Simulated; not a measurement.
# Calculated records

```
Lattice dynamics of AgHPd (built on the sites of a database entry of LiHPd)
1.0
     2.81425    0.00000    0.00000
     0.00000    2.81425    0.00000
     0.00000    0.00000    4.38130
Ag H Pd
1 1 1
Direct
  0.50000 0.50000 0.50000
  0.50000 0.50000 0.00000
  0.00000 0.00000 0.00000
# method: DFT r2SCAN, scalar-relativistic, plane waves, PAW
# program: unnamed code
# settings of one run: cutoff 500 eV, 16×16×12 k-mesh, Methfessel-Paxton occupations, smearing width 0.2 eV
# cost: 3 runs, 9.2 min in all on 8 threads of Arm Neoverse N1, shared host (the runs of this entry)
# notes: The structure was built from a prototype and need not be the compound’s stable phase. With no gap, or one that is small against the smearing, the frequencies hang on the k mesh and the smearing, most of all near Kohn anomalies. The starting cell was built on a prototype and not taken from a measurement, so the phase need not exist. These are harmonic frequencies at zero temperature: anharmonic shifts, linewidths and thermal expansion are left out.
# space group after relaxation (within 0.01 Å): P4/mmm
# volume per atom: 11.6 Å³
# electronic character: no gap on this mesh
# highest optical mode at the zone centre (no LO-TO term): 659 cm⁻¹
# lowest optical zone-centre mode: 80.6 cm⁻¹
# imaginary modes at Γ (the only wavevector solved): none
```

[Logs are printed without paths, hosts, clocks, repeated set-up lines and the standing remarks that a program may print on its own settings, such as how far it seeks lower states.]

[Hosts, paths, dates, database ids (printed as entryN), source tags and the programs' standing remarks are cut or masked in the printed files.]
